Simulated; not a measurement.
## Gaps and decay in RbMgF3/KZnF3 stacks: cost of one run

LDA DFT, plane waves, PAW files. The cell holds 30 atoms.

The structure was built from a prototype and need not be the compound's stable phase.

Input file input.yaml:

```yaml
crystal:
  lattice:
    - [4.12, 0.0, 0.0]
    - [0.0, 4.12, 0.0]
    - [0.0, 0.0, 23.3363102564]
  atoms:
    - { symbol: F, position: [0.5, 0.0, 0.0] }
    - { symbol: F, position: [0.0, 0.5, 0.0] }
    - { symbol: Mg, position: [0.5, 0.5, 0.0] }
[... 21 atom lines left out ...]
    - { symbol: K, position: [0.0, 0.0, 0.7506979183] }
    - { symbol: F, position: [0.5, 0.0, 0.8337210657] }
    - { symbol: F, position: [0.0, 0.5, 0.8337210657] }
    - { symbol: Zn, position: [0.5, 0.5, 0.8337210657] }
    - { symbol: F, position: [0.5, 0.5, 0.9167442131] }
    - { symbol: K, position: [0.0, 0.0, 0.9167442131] }
kpoints:
  mp_grid: { grid: [6, 6, 2] }
scf:
  occupations: { method: fixed }
  max_iter: 120
hamiltonian:
  xc: lda
output:
  eigenvalues: false
  forces: true
relax:
  f_tol: 0.02
  max_steps: 40
```

Launch:

```
> dft run input.yaml --threads 8 --pin off --max-ram 20480MiB --backend cpu --events-out ev --progress --plain --runs-dir out
```

The cutoff in use is 420 eV. For reference, a run of the same kind (10 atoms, 30 k-points, 51 bands and 2,561 plane waves; 31 SCF cycles) took 8.8 s and 0.63 GiB on the same hardware.

Q: Estimate wall time and peak memory on 8 threads of Arm Neoverse V2, shared host.

A cutoff of 420 eV is a sphere of radius 10.5 Å⁻¹, so a cell of 396 Å³ holds about V·G³/6π² = 7,741 plane waves. At two electrons a band, the 244 electrons need 122 bands, and 30 more are carried. Symmetry cuts the 6×6×2 mesh from 72 to 20 points. The run has 20 k-points, 152 bands and 7,733 plane waves. Taking the work of a cycle as k-points × spins × bands × plane waves, that is 6 times the reference, or 52 s at the reference's 31 cycles. The run needed 30 SCF cycles over 5 ionic steps, which makes it about 51 s. One copy of the wavefunctions takes 0.35 GiB at 16 bytes a coefficient, against 0.058 GiB in the reference; grids, projectors and work arrays come on top. Measured: about 50 s, with a peak of 2.5 GiB. The estimate holds within 25 %.

[Logs are printed without paths, hosts, clocks, repeated set-up lines and the standing remarks that a program may print on its own settings, such as how far it seeks lower states.]

[Hosts, paths, dates, database ids (printed as entryN), source tags and the programs' standing remarks are cut or masked in the printed files.]
